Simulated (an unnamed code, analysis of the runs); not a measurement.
# Scatterers in a linear B chain, part 3 of 5

Wanted: T(E), conductance and thermopower of the chain with each of a few defects.

unnamed code; DFT PBE, plane waves, PAW; relaxation of a chain's period (the session's first sound run).

So far, transmission at the energy nearest the Fermi level, one spin: step 4 (the open system, 16 atoms, defect one atom moved sideways …) 1.82. Also channels at the energy nearest the Fermi level, one spin: step 3 (the wire at its relaxed period) 2.

**6. Relaxation of the scattering region, 16 atoms, defect two B replaced by Be, 3 periods apart**

This step: DFT PBE, plane waves, PAW; relaxation of a junction in a chain, ends held (unnamed code).

System of this step: linear B chain, two B replaced by Be, 3 periods apart. The cell holds 16 atoms: 14 B and 2 Be. Its edges and angles: a = 7.500 Å, b = 7.500 Å, c = 25.217 Å, α = 90.0°, β = 90.0°, γ = 90.0°. Regions: held atoms, 8 atoms (8 B); free atoms, 8 atoms (6 B and 2 Be). Vacuum lies along a and b. The structure's axis is c.

8 atoms at the defect are free to relax, while 8 stay where the perfect chain has them, so that the ends still repeat as a lead.

Contents of input.yaml:

```yaml
crystal:
  lattice:
    - [7.5, 0.0, 0.0]
    - [0.0, 7.5, 0.0]
    - [0.0, 0.0, 25.2167607315]
  atoms:
    - { symbol: B, position: [0.5, 0.5, 0.0] }
    - { symbol: B, position: [0.5, 0.5, 0.061429284] }
    - { symbol: B, position: [0.5, 0.5, 0.122858567] }
    - { symbol: B, position: [0.5, 0.5, 0.184287851] }
    - { symbol: B, position: [0.5, 0.5, 0.245717134] }
    - { symbol: B, position: [0.5, 0.5, 0.307146418] }
    - { symbol: B, position: [0.5, 0.5, 0.368575701] }
    - { symbol: Be, position: [0.5, 0.5, 0.434287851] }
    - { symbol: B, position: [0.5, 0.5, 0.5] }
    - { symbol: B, position: [0.5, 0.5, 0.561429284] }
    - { symbol: Be, position: [0.5, 0.5, 0.627141433] }
    - { symbol: B, position: [0.5, 0.5, 0.692853582] }
    - { symbol: B, position: [0.5, 0.5, 0.754282866] }
    - { symbol: B, position: [0.5, 0.5, 0.815712149] }
    - { symbol: B, position: [0.5, 0.5, 0.877141433] }
    - { symbol: B, position: [0.5, 0.5, 0.938570716] }
kpoints:
  mp_grid: { grid: [1, 1, 3] }
scf:
  occupations: { method: fermi_dirac, width: 0.05 }
hamiltonian:
  xc: pbe
relax:
  constraints: [{ sites: [0, 1, 2, 3, 12, 13, 14, 15] }]
  f_tol: 0.03
  max_steps: 40
```

Started as:

```bash
> dft run input.yaml --threads 4 --pin off --max-ram 8192MiB --backend cpu --events-out ev --progress --plain --runs-dir out
```

Numbers of over 12 decimals in the logs are rounded to 6 here.

Log:

```text
Warning: crystal.symmetry: narrowed to the stabiliser of the relax constraints — unitary ops 16 → 8; lowered at sites 4, 5, 12, 13 (the operations that carried what is held of a site onto what its image site leaves free; the constrained walk keeps no symmetry that its constraints do not admit)
[...]
Crystal: 16 atoms, lattice volume = 1418.443 Å³
Basis set: ecut = 420 eV, 27781 PW (Γ), exchange–correlation on 108×108×360 points (8 copies of the dense FFT grid, shifted against one another)
Bands: 39, of which v1, the nominal top of the filled ones, is band 23 counted from 1 (22 counted from 0)
Symmetry: 8 space group operations
k-points: 2 of 3 (time reversal used)
[...]
SCF iter   1: F=—  HF=-2338.415763 eV  |F-HF|=—  |Δ(HF+E_count)|=         —  Δρ=8.54e-3  dr2=1.47e1  ethr=1.77e-3  ⟨swp⟩=11.0  Hψ=479  notcnv=0  defer=5
[...]
SCF iter   9: F=-2337.990695 eV  HF=-2337.990696 eV  |F-HF|=3.64e-7  |Δ(HF+E_count)|=   1.28e-8  Δρ=4.98e-6  dr2=9.40e-7  ethr=4.89e-8  ⟨swp⟩=4.0  Hψ=211  notcnv=0
SCF 1 converged in 9 iterations: F = -2337.990695 eV  dr2 = 9.40e-7
[...]
relax step   1: F+E_penalty+E_count = -2337.99069541 eV  Δ(F+E_penalty+E_count) = +0.000e0 eV  max|allowed force component| = 2.180e0 eV/Å  Δτ_max = 0.0000 Å  (9 SCF iters, dr2 threshold 2.25e-5 eV, accepted)
[...]
SCF iter   8: F=-2338.219838 eV  HF=-2338.219853 eV  |F-HF|=1.54e-5  |Δ(HF+E_count)|=   6.08e-6  Δρ=2.05e-5  dr2=2.19e-5  ethr=2.17e-7  ⟨swp⟩=3.5  Hψ=246  notcnv=0
SCF 2 converged in 8 iterations: F = -2338.219838 eV  dr2 = 2.19e-5
[...]
relax step   2: F+E_penalty+E_count = -2338.21983802 eV  Δ(F+E_penalty+E_count) = -2.291e-1 eV  max|allowed force component| = 5.871e-1 eV/Å  Δτ_max = 0.1090 Å  (8 SCF iters, dr2 threshold 1.00e-4 eV, accepted)
[...]
SCF iter   7: F=-2338.236392 eV  HF=-2338.236405 eV  |F-HF|=1.27e-5  |Δ(HF+E_count)|=   1.00e-5  Δρ=2.25e-5  dr2=2.08e-5  ethr=4.68e-8  ⟨swp⟩=3.5  Hψ=259  notcnv=0
SCF 3 converged in 7 iterations: F = -2338.236392 eV  dr2 = 2.08e-5
[...]
relax step   3: F+E_penalty+E_count = -2338.23639227 eV  Δ(F+E_penalty+E_count) = -1.655e-2 eV  max|allowed force component| = 2.565e-2 eV/Å  Δτ_max = 0.0370 Å  (7 SCF iters, dr2 threshold 2.15e-5 eV, accepted)
[...]
SCF iter   7: F=-2338.236406 eV  HF=-2338.236406 eV  |F-HF|=4.42e-8  |Δ(HF+E_count)|=   9.80e-9  Δρ=1.25e-6  dr2=7.22e-8  ethr=2.17e-10  ⟨swp⟩=4.0  Hψ=241  notcnv=0
SCF 4 converged in 7 iterations: F = -2338.236406 eV  dr2 = 7.22e-8
relax step   4: F+E_penalty+E_count = -2338.23640584 eV  Δ(F+E_penalty+E_count) = -1.357e-5 eV  max|allowed force component| = 2.373e-2 eV/Å  Δτ_max = 0.0000 Å  (7 SCF iters, accepted)
SCF converged after 7 iterations
Free energy (F): -2338.236406 eV
[...]
Internal energy: -2338.119365 eV  (E = F + TS)
E sigma→0 (E₀):  -2338.177885 eV
Entropy (-TS):   -0.117041 eV (-7.315 meV/atom)
Fermi energy:    -4.395010 eV
[...]
--- Forces (eV/Å), atoms counted from 1 ---
  atom   1  B      0.00000000     0.00000000     0.14795292
  atom   2  B      0.00000000     0.00000000    -0.20099260
  atom   3  B     -0.00000000     0.00000000    -0.24396114
  atom   4  B      0.00000000     0.00000000    -1.32446106
  atom   5  B     -0.00000000     0.00000000    -0.02372681
  atom   6  B     -0.00000000     0.00000000     0.01730377
  atom   7  B     -0.00000000     0.00000000     0.00794368
  atom   8  Be     0.00000000     0.00000000     0.00245999
  atom   9  B     -0.00000000     0.00000000    -0.00097395
  atom  10  B      0.00000000     0.00000000     0.00906886
  atom  11  Be    -0.00000000     0.00000000    -0.00545282
  atom  12  B     -0.00000000     0.00000000    -0.01013816
  atom  13  B      0.00000000     0.00000000     1.95206563
  atom  14  B      0.00000000     0.00000000    -0.42165094
  atom  15  B      0.00000000     0.00000000    -0.12118273
  atom  16  B     -0.00000000     0.00000000     0.21572012
  max |Σ_I F_I| component: 2.52e-5 eV/Å
--- Relaxed structure (4 steps of the walk, 4 accepted, 0 SCFs on fresh bases) ---
  F+E_penalty+E_count = -2338.23640584 eV   max|allowed force component| = 2.373e-2 eV/Å
  atoms:
    - { symbol: B, position: [0.5, 0.5, -1.8750001204437264e-10] }
    - { symbol: B, position: [0.5, 0.5, 0.061429] }
    - { symbol: B, position: [0.5, 0.5, 0.122859] }
    - { symbol: B, position: [0.5, 0.5, 0.184288] }
    - { symbol: B, position: [0.5, 0.5, 0.243786] }
    - { symbol: B, position: [0.5, 0.5, 0.302776] }
    - { symbol: B, position: [0.5, 0.5, 0.362788] }
    - { symbol: Be, position: [0.5, 0.5, 0.430694] }
    - { symbol: B, position: [0.5, 0.5, 0.498276] }
    - { symbol: B, position: [0.5, 0.5, 0.558899] }
    - { symbol: Be, position: [0.5, 0.5, 0.626492] }
    - { symbol: B, position: [0.5, 0.5, 0.694313] }
    - { symbol: B, position: [0.5, 0.5, 0.754283] }
    - { symbol: B, position: [0.5, 0.5, 0.815712] }
    - { symbol: B, position: [0.5, 0.5, 0.877141] }
    - { symbol: B, position: [0.5, 0.5, 0.938571] }
```

It took 8.9 s on 4 threads of AMD EPYC 9R14 (Zen 4), shared host; peak memory 1.2 GiB.

Relaxation path:

```
step  energy less that of the first step (eV)  largest force component (eV/Å)
   1                                   0.0000                          2.1802
   2                                  -0.2291                          0.5871
   3                                  -0.2457                          0.0257
   4                                  -0.2457                          0.0237
```

The atoms that moved most (Å):

```
atom     dx     dy      dz  length
  B7  0.000  0.000  -0.146   0.146
  B6  0.000  0.000  -0.110   0.110
 Be8  0.000  0.000  -0.091   0.091
 B10  0.000  0.000  -0.064   0.064
  B5  0.000  0.000  -0.049   0.049
  B9  0.000  0.000  -0.043   0.043
 B12  0.000  0.000   0.037   0.037
Be11  0.000  0.000  -0.016   0.016
```

This step gave:

| Item | Value |
| --- | --- |
| energy at zero smearing | -2338.1779 eV |

The largest force component on a free atom ends at 0.024 eV/Å, under the limit of 0.03. The first Be ends nearest to B at 1.70 Å and B at 1.71 Å.

**7. Transmission between the leads, 16 atoms, defect two B replaced by Be, 3 periods apart**

This step: DFT PBE, plane waves, PAW; transmission of a junction in a chain (unnamed code).

The transmission is computed for this geometry in the same way.

Contents of input.yaml:

```yaml
crystal:
  lattice:
    - [7.5, 0.0, 0.0]
    - [0.0, 7.5, 0.0]
    - [0.0, 0.0, 25.2167607315]
  atoms:
    - { symbol: B, position: [0.5, 0.5, -2.0e-10] }
    - { symbol: B, position: [0.5, 0.5, 0.0614292838] }
    - { symbol: B, position: [0.5, 0.5, 0.1228585673] }
    - { symbol: B, position: [0.5, 0.5, 0.1842878508] }
    - { symbol: B, position: [0.5, 0.5, 0.243785858] }
    - { symbol: B, position: [0.5, 0.5, 0.3027756625] }
    - { symbol: B, position: [0.5, 0.5, 0.3627877458] }
    - { symbol: Be, position: [0.5, 0.5, 0.430694202] }
    - { symbol: B, position: [0.5, 0.5, 0.4982761357] }
    - { symbol: B, position: [0.5, 0.5, 0.5588986891] }
    - { symbol: Be, position: [0.5, 0.5, 0.6264922343] }
    - { symbol: B, position: [0.5, 0.5, 0.6943129751] }
    - { symbol: B, position: [0.5, 0.5, 0.7542828658] }
    - { symbol: B, position: [0.5, 0.5, 0.8157121493] }
    - { symbol: B, position: [0.5, 0.5, 0.8771414328] }
    - { symbol: B, position: [0.5, 0.5, 0.9385707163] }
kpoints:
  mp_grid: { grid: [1, 1, 5] }
scf:
  occupations: { method: fermi_dirac, width: 0.05 }
hamiltonian:
  xc: pbe
output:
  transmission:
    e_range: [-2, 2]
    de: 0.035
    kmesh: [1, 1]
    reduced_basis: true
    leads: [[15, 0]]
  dos: { projected: true, e_range: [-4, 3] }
  write_potential: true
  write_density: true
  volumetric_format: npy
```

Log:

```text
[...]
Crystal: 16 atoms, lattice volume = 1418.443 Å³
Basis set: ecut = 420 eV, 27781 PW (Γ)
Bands: 39, of which v1, the nominal top of the filled ones, is band 23 counted from 1 (22 counted from 0)
Symmetry: 8 space group operations
[...]
k-points: 3 of 5 (time reversal used)
[...]
SCF iter   1: F=—  HF=-2338.674451 eV  |F-HF|=—  |Δ(HF+E_count)|=         —  Δρ=8.88e-3  dr2=1.55e1  ethr=1.77e-3  ⟨swp⟩=12.7  Hψ=761  notcnv=0  defer=15
[...]
SCF iter  12: F=-2338.235676 eV  HF=-2338.235676 eV  |F-HF|=4.07e-8  |Δ(HF+E_count)|=   5.24e-9  Δρ=1.64e-6  dr2=8.53e-8  ethr=2.17e-10  ⟨swp⟩=3.0  Hψ=237  notcnv=0
SCF 1 converged in 12 iterations: F = -2338.235676 eV  dr2 = 8.53e-8
[...]
transmission: 32 of 192 steps passed
transmission: 64 of 192 steps passed
[...]
transmission: 192 of 192 steps passed
[...]
SCF converged after 12 iterations
Free energy (F): -2338.235676 eV
[...]
Internal energy: -2338.118231 eV  (E = F + TS)
E sigma→0 (E₀):  -2338.176954 eV
Entropy (-TS):   -0.117446 eV (-7.340 meV/atom)
Fermi energy:    -4.390886 eV
[...]
--- Band table (eV) ---
  k-point 0: bands = [... 19 lower, -5.0157, -4.6997, -4.6997, -4.2987, -4.2987, -4.1212, -4.1212, -3.2682, ... 12 higher]
  k-point 1: bands = [... 19 lower, -5.0214, -4.6762, -4.6762, -4.3679, -4.3679, -4.0502, -4.0502, -3.3214, ... 12 higher]
  k-point 2: bands = [... 19 lower, -5.0300, -4.6232, -4.6232, -4.4618, -4.4618, -3.9623, -3.9623, -3.4045, ... 12 higher]
--- Transmission ---
  basis      : 497 plane waves across, 32 finite elements along
  points     : 1, standing for a mesh of 1 x 1
[...]
filled         : 12.2 meV over the level at which it is neutral
    channels       : 2.000000e0 a spin
[...]
junction   : crystal 0 to crystal 0, -0.20 to 23.47 Å
    transmission   : 1.995668e0 a spin
[...]
conductance    : 2.5858e14 S/m² at 300 K (2.5729e14 on every other energy)
[...]
resistance     : 2.3748e-4 Ω µm² beyond half of each lead's own
```

Run time: 17 s. Hardware: 4 threads; peak memory 1.3 GiB.

This step gave:

- energy at zero smearing: -2338.1770 eV
- transmission at the energy nearest the Fermi level, one spin: 1.996
- step of the lead's Hamiltonian: 96 meV
- conductance of the junction: 1.877 G₀

Table of transmission, one spin by energy, zero at the Fermi level:

```csv
energy (eV),"transmission, one spin"
-2.000,0
-1.895,0
-1.790,0
-1.685,0
-1.615,0
-1.510,0
-1.405,0
-1.300,0
-1.195,0
-1.090,0
-0.985,0
-0.915,4.0e-4
-0.810,0.00309
-0.705,0.00659
-0.600,0.0139
-0.495,0.0339
-0.390,0.0933
-0.285,0.276
-0.215,0.570
-0.110,1.43
-0.005,2.00
0.100,1.47
0.205,0.894
0.310,0.561
0.415,0.384
0.485,0.314
0.590,0.248
0.695,0.211
0.800,0.190
0.905,0.180
1.010,0.177
1.115,0.179
1.185,0.183
1.290,0.191
1.395,0.204
1.500,0.220
1.605,0.241
1.710,0.268
1.815,0.302
1.885,0.329
```

Open channels of the lead, one spin against energy, zero at the Fermi level:

energy (eV), open channels of the lead, one spin and a bar:
```
   -0.985       0.00 
   -0.810       2.00 ##############################
   -0.600       2.00 ##############################
   -0.390       2.00 ##############################
   -0.215       2.00 ##############################
   -0.005       2.00 ##############################
    0.205       2.00 ##############################
    0.415       2.00 ##############################
    0.590       2.00 ##############################
    0.800       2.00 ##############################
    1.010       2.00 ##############################
    1.185       2.00 ##############################
    1.395       2.00 ##############################
    1.605       2.00 ##############################
    1.815       2.00 ##############################
```

Projected DOS an atom over height of the atomic layer and energy from the Fermi level. Layers: B B B B B B Be B B Be B B B B B B (hydrogen named only where alone); broadened by a Gaussian of 0.15 eV, since few k-points sample the long cell.

Values in states/eV, 22 rows by 16 columns, each cell a mean:
```
0.17 0.02 0.21 0.10 0.04 0.27 0.00 0.05 0.05 0.00 0.24 0.04 0.11 0.21 0.02 0.18
0.84 0.04 1.07 0.46 0.19 1.28 0.00 0.20 0.23 0.00 1.15 0.18 0.51 1.04 0.03 0.89
0.57 0.04 0.72 0.33 0.12 0.88 0.00 0.14 0.15 0.00 0.79 0.12 0.36 0.70 0.03 0.60
0.14 0.34 0.22 0.05 0.28 0.40 0.00 0.29 0.28 0.00 0.41 0.30 0.05 0.25 0.33 0.12
0.31 1.06 0.54 0.09 0.85 1.06 0.00 0.98 0.96 0.00 1.13 0.91 0.09 0.62 1.03 0.25
0.44 0.64 0.40 0.27 0.63 0.76 0.00 2.37 2.34 0.00 0.79 0.69 0.31 0.45 0.61 0.39
0.90 0.52 0.24 0.49 0.91 1.06 0.00 2.63 2.61 0.00 1.17 1.06 0.58 0.27 0.47 0.85
0.76 0.47 0.37 0.71 1.06 1.05 0.00 0.94 0.95 0.00 1.19 1.21 0.81 0.47 0.53 0.77
0.53 0.86 1.33 1.45 1.23 0.78 0.00 0.18 0.18 0.00 0.76 1.18 1.47 1.52 1.11 0.63
1.30 1.45 1.45 1.16 0.79 0.45 0.00 0.13 0.12 0.00 0.36 0.59 0.91 1.24 1.33 1.26
0.42 0.44 0.38 0.29 0.20 0.48 0.04 1.02 1.04 0.04 0.45 0.13 0.20 0.29 0.37 0.40
0.01 0.01 0.01 0.04 0.05 0.51 0.05 1.27 1.29 0.05 0.51 0.05 0.03 0.01 0.01 0.01
0.00 0.01 0.01 0.04 0.07 0.35 0.02 0.21 0.22 0.02 0.34 0.06 0.04 0.01 0.01 0.00
0.01 0.03 0.05 0.19 0.30 1.39 0.10 0.25 0.25 0.10 1.36 0.28 0.19 0.05 0.03 0.01
0.04 0.05 0.09 0.22 0.31 1.10 0.22 0.34 0.34 0.23 1.10 0.30 0.22 0.09 0.05 0.04
0.11 0.12 0.14 0.24 0.31 0.78 0.33 0.40 0.40 0.34 0.80 0.31 0.25 0.14 0.12 0.11
0.62 0.48 0.31 0.14 0.08 0.32 0.10 0.13 0.14 0.10 0.32 0.08 0.14 0.28 0.46 0.61
0.66 0.53 0.34 0.13 0.04 0.21 0.05 0.09 0.09 0.05 0.21 0.04 0.13 0.31 0.50 0.65
0.15 0.32 0.45 0.33 0.12 0.18 0.05 0.27 0.26 0.04 0.19 0.13 0.34 0.45 0.32 0.16
0.15 0.36 0.54 0.42 0.18 0.26 0.18 0.82 0.81 0.18 0.28 0.19 0.43 0.55 0.37 0.16
0.15 0.17 0.22 0.20 0.14 0.20 0.32 1.28 1.27 0.32 0.21 0.14 0.20 0.22 0.18 0.16
0.41 0.14 0.28 0.49 0.25 0.29 0.19 0.48 0.47 0.20 0.30 0.27 0.50 0.28 0.15 0.42
```
Columns: height of the atomic layer (Å) from 1.55 to 25.2 (not evenly spaced); rows upwards: energy from the Fermi level (eV) from -3.98 to 1.47.

The conductance is 1.88 G₀, with 2 channels a spin open in the lead. The lead's Hamiltonian steps by 96.0 meV, which the program calls too much for a lead. The largest term of the program's error estimate is 39 %.

**8. Landauer integrals, 16 atoms**

This step: Landauer integrals over the computed T(E), interpolated linearly between its energies (analysis of the runs above).

This step gave:

```
conductance at 300 K, interpolated from T(E) : 1.868 G₀
thermopower at 300 K                         : 2.120 μV/K
Lorenz number over L0                        : 0.8508
```

T(E) held rigid; rough near sharp steps of T(E). Conductance at 300 K against shift of the leads' level:

```
shift of the leads' level (eV)  conductance at 300 K (G₀)
                        -0.700                    0.00725
                        -0.650                     0.0104
                        -0.550                     0.0232
                        -0.500                     0.0364
                        -0.450                     0.0586
                        -0.400                     0.0963
                        -0.300                      0.268
                        -0.250                      0.445
                        -0.200                      0.715
                        -0.150                       1.08
                        -0.050                       1.78
                         0.000                       1.87
                         0.050                       1.73
                         0.150                       1.19
                         0.200                      0.942
                         0.250                      0.749
                         0.300                      0.603
                         0.400                      0.413
                         0.450                      0.353
                         0.500                      0.307
                         0.550                      0.273
                         0.650                      0.226
                         0.700                      0.211
                         0.750                      0.200
                         0.800                      0.191
                         0.900                      0.181
                         0.950                      0.178
                         1.000                      0.177
                         1.100                      0.179
                         1.150                      0.181
                         1.200                      0.184
                         1.250                      0.188
                         1.350                      0.199
                         1.400                      0.205
                         1.450                      0.212
                         1.500                      0.221
                         1.600                      0.241
                         1.650                      0.252
```

T(E) held rigid; rough near sharp steps of T(E). The thermopower at 300 K by shift of the leads' level:

| shift of the leads' level (eV) | thermopower at 300 K (μV/K) |
| --- | --- |
| -0.700 | -53.4 |
| -0.650 | -56.9 |
| -0.550 | -66.9 |
| -0.500 | -71.4 |
| -0.450 | -75.0 |
| -0.400 | -77.6 |
| -0.300 | -77.5 |
| -0.250 | -73.2 |
| -0.200 | -64.8 |
| -0.150 | -51.9 |
| -0.050 | -16.1 |
| 0.000 | 2.12 |
| 0.050 | 17.0 |
| 0.150 | 32.4 |
| 0.200 | 34.0 |
| 0.250 | 33.2 |
| 0.300 | 31.0 |
| 0.400 | 25.1 |
| 0.450 | 22.0 |
| 0.500 | 19.1 |
| 0.550 | 16.3 |
| 0.650 | 11.4 |
| 0.700 | 9.28 |
| 0.750 | 7.35 |
| 0.800 | 5.61 |
| 0.900 | 2.68 |
| 0.950 | 1.46 |
| 1.000 | 0.379 |
| 1.100 | -1.41 |
| 1.150 | -2.16 |
| 1.200 | -2.82 |
| 1.250 | -3.42 |
| 1.350 | -4.47 |
| 1.400 | -4.95 |
| 1.450 | -5.42 |
| 1.500 | -5.88 |
| 1.600 | -6.81 |
| 1.650 | -7.28 |

The two levels move by half the bias each and T(E) is held rigid. Current from the zero-bias T(E) against bias:

| bias (V) | current from the zero-bias T(E) (μA) |
| --- | --- |
| 0.000 | 0 |
| 0.100 | 14.2 |
| 0.200 | 26.8 |
| 0.300 | 36.9 |
| 0.400 | 44.4 |
| 0.500 | 49.9 |
| 0.600 | 53.9 |
| 0.700 | 56.8 |
| 0.800 | 59.0 |
| 0.900 | 60.8 |
| 1.000 | 62.3 |
| 1.100 | 63.5 |
| 1.200 | 64.6 |
| 1.300 | 65.5 |
| 1.400 | 66.4 |
| 1.500 | 67.2 |
| 1.600 | 68.0 |
| 1.700 | 68.7 |
| 1.800 | 69.4 |
| 1.900 | 70.1 |
| 2.000 | 70.8 |

The thermopower is 2.12 μV/K. The Lorenz ratio is 0.85, where the Wiedemann-Franz law gives 1. Moving the level by up to 0.1 eV either way gives -35 to 27 μV/K.

(Part 3 of 5 ends here.)

[Logs are printed without paths, hosts, clocks, repeated set-up lines and the standing remarks that a program may print on its own settings, such as how far it seeks lower states.]

[Hosts, paths, dates, database ids (printed as entryN), source tags and the programs' standing remarks are cut or masked in the printed files.]
